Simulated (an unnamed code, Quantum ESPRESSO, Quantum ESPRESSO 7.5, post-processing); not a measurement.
# Band line-up of the InP/MgSe(110) superlattice, 5 + 5 layers, a = 5.855 Å

Aim: valence and conduction offsets of the InP/MgSe(110) superlattice, 5 + 5 layers, a = 5.855 Å from the line-up of mean potentials.

Calculated with Quantum ESPRESSO 7.5; plane-wave DFT, LDA, GBRV ultrasoft pseudopotentials (cross-check by the unnamed code with PAW datasets).

## (1) Starting point

The cell holds 20 atoms: 5 In, 5 P, 5 Mg and 5 Se. Cell: a = 5.855 Å, b = 4.140 Å, c = 20.701 Å, α = 90.0°, β = 90.0°, γ = 90.0°. Regions: InP, 10 atoms (5 In and 5 P); MgSe, 10 atoms (5 Mg and 5 Se). The structure's axis is c.

## (2) The superlattice in the unnamed code, atoms held

The atoms stay on the ideal cubic sites, so that each half of the superlattice is the very crystal whose bulk edges are computed below.

File input.yaml:

```yaml
crystal:
  lattice:
    - [5.855, 0.0, 0.0]
    - [0.0, 4.1401102038, 0.0]
    - [0.0, 0.0, 20.7005510192]
  atoms:
    - { symbol: In, position: [0.0, 0.0, 0.0] }
    - { symbol: P, position: [0.25, 0.5, 0.0] }
    - { symbol: In, position: [0.5, 0.5, 0.1] }
    - { symbol: P, position: [0.75, 0.0, 0.1] }
    - { symbol: In, position: [0.0, 0.0, 0.2] }
    - { symbol: P, position: [0.25, 0.5, 0.2] }
    - { symbol: In, position: [0.5, 0.5, 0.3] }
    - { symbol: P, position: [0.75, 0.0, 0.3] }
    - { symbol: In, position: [0.0, 0.0, 0.4] }
    - { symbol: P, position: [0.25, 0.5, 0.4] }
    - { symbol: Mg, position: [0.5, 0.5, 0.5] }
    - { symbol: Se, position: [0.75, 0.0, 0.5] }
    - { symbol: Mg, position: [0.0, 0.0, 0.6] }
    - { symbol: Se, position: [0.25, 0.5, 0.6] }
    - { symbol: Mg, position: [0.5, 0.5, 0.7] }
    - { symbol: Se, position: [0.75, 0.0, 0.7] }
    - { symbol: Mg, position: [0.0, 0.0, 0.8] }
    - { symbol: Se, position: [0.25, 0.5, 0.8] }
    - { symbol: Mg, position: [0.5, 0.5, 0.9] }
    - { symbol: Se, position: [0.75, 0.0, 0.9] }
kpoints:
  mp_grid: { grid: [6, 8, 1] }
hamiltonian:
  xc: lda
scf:
  occupations: { method: fermi_dirac, width: 0.02 }
  convergence: { dr2_threshold: 1.0e-08 }
output:
  eigenvalues: true
  write_potential: true
  write_density: true
  volumetric_format: npy
checkpoint:
  write: relax.run
  compress: false
  write_wavefunctions: false
```

On the command line:

```sh
dft run input.yaml --threads 4 --pin off --max-ram 8192MiB --backend cpu --events-out ev --progress --plain --runs-dir out
```

Then come: SCF with pw.x of bulk InP; band structure of bulk InP; potential by pp.x of bulk InP; planar and running averages of bulk InP; SCF with pw.x of bulk MgSe; band structure of bulk MgSe; potential by pp.x of bulk MgSe; macroscopic average of bulk MgSe; SCF with pw.x of the superlattice; potential by pp.x of the superlattice; macroscopic average of the superlattice; projections on atomic orbitals; the line-up; the same in the unnamed code of bulk InP; the same in the unnamed code of bulk MgSe; offsets by the unnamed code's align-bands; ground state of bulk MgSe, with smearing = mp, degauss = 0.01 and conv_thr = 1e-06. Settings of the main run: cutoff 40 Ry, smearing, fd smearing, smearing width 0.002 Ry, SCF threshold 1.00e-7 Ry, gbrv-lda-1.5 potentials, 6×8×1 k-mesh, mpi ranks 4, pools 2, omp threads 1.

Before running: what should come out for the valence top of MgSe less that of InP and conduction bottom of MgSe less that of InP?

The valence top of MgSe lies 1.72 eV below that of InP, and its conduction bottom 0.38 eV above (LDA, GBRV ultrasoft). At this level the alignment is straddling (type I): one gap lies inside the other. The conduction bottom lies at Γ in InP and at Γ in MgSe.

- valence top of MgSe less that of InP: -1.72 eV
- conduction bottom of MgSe less that of InP: 0.38 eV
- gap of bulk InP along the path: 0.47 eV
- gap of bulk MgSe along the path: 2.58 eV

The atoms are held on ideal sites, so the interface is not relaxed. The thickness of the layers was not varied. Both crystals are held cubic at a = 5.855 Å, a typed value between or near their lattice constants, which no run here tested; a real film grown on one of them would be clamped in the plane and relax along the normal. Semilocal gaps are too small and can put the valleys in the wrong order, which spoils the conduction offset more than the valence offset. Spin-orbit coupling is left out; depending on the atoms that carry the levels of interest, it can split and shift them by tens to hundreds of meV.

Measured cost of this study's runs, whether or not they are used above (LDA), on shared hosts:

| program | run | formula | atoms | k-mesh | cutoff | hardware | runs | wall time |
| --- | --- | --- | --- | --- | --- | --- | --- | --- |
| unnamed code | SCF | MgInPSe; InP; MgSe | 4 to 20 | 6×8×1 to 6×8×8 | 420 eV | 4 threads of Arm Neoverse V1 | 3 | 4 to 55 s each |
| unnamed code | align-bands (post-processing) (ended with an error) | MgInPSe | 20 | – | – | 4 threads of Arm Neoverse V1 | 1 | 0.04 s |

Each time is that of one step. Some steps read the files of earlier runs, which need not all be listed here.

[Logs are printed without paths, hosts, clocks, repeated set-up lines and the standing remarks that a program may print on its own settings, such as how far it seeks lower states.]

[Hosts, paths, dates, database ids (printed as entryN), source tags and the programs' standing remarks are cut or masked in the printed files.]

[Maps of the electrostatic potential energy from the unnamed code leave out the sawtooth potential of an applied field or a dipole correction, so their vacuum need not be flat; planar profiles and work functions include it.]
